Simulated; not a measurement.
Entries from a set of simulations; values are calculated unless marked as measured.

```
Quasiparticle gap of As (honeycomb bilayer)
1.0
     3.61402    0.00000    0.00000
    -1.80701    3.12983    0.00000
     0.00000    0.00000   34.10000
As
4
Direct
  0.33333 0.66667 0.46054
  0.66667 0.33333 0.42017
  0.33333 0.66667 0.57983
  0.00000 0.00000 0.53931
# method: G0W0 on HSE06, plane waves, PAW; PAW set soft_1 (and 1 further level or step)
# program: unnamed code
# settings of one run: cutoff 420 eV, 6×6×1 k-mesh, PAW set soft 1, empty bands 264, screening cutoff 45 eV, screening contour deformation, QP bands (v2, c2), shift 2, turned 1
# cost: 2 runs, 10 min in all on 4 threads of Arm Neoverse V1, shared host (the runs of this entry)
# notes: In doubt: masses and optical values from hybrid runs of this build are listed as unsure (in some of the runs), which bears on the screening that GW takes from such a start. Values taken over the cell’s volume include its vacuum. The structure was relaxed with PBE-D3(BJ). Limits: coarse mesh for a sheet; no spin-orbit coupling. Bands and cutoff are finite, so the gap is not at the basis limit. The miss can reach some tenths of an eV and take either sign; the mesh is an error of its own. The mesh in the plane is coarse for a sheet; gap and any exciton binding can still move on denser ones.
# HSE06 gap: 0.84 eV, indirect
# G0W0 gap on the mesh: 1.38 eV, from k = (0.000, 0.167, 0.000) to k = (0.000, 0.333, 0.000)
# GW settings: 6×6×1 mesh, 264 empty bands, screening to 45 eV, PAW set soft_1 files
# known limits: not at the basis limit; coarse mesh for a sheet; no spin-orbit coupling
```

[Paths, hosts, dates, memory and timing lines, banners, echoed tables and standing remarks are left out of the program output.]

[Logs are printed without paths, hosts, clocks, repeated set-up lines and the standing remarks that a program may print on its own settings, such as how far it seeks lower states.]

[Runs of the session that timed out or met a known fault of the program may be left out.]

[Cells called generated may have been cut or substituted from an entry of the Crystallography Open Database or the Materials Project.]

[Hosts, paths, dates, database ids (printed as entryN), source tags and the programs' standing remarks are cut or masked in the printed files.]
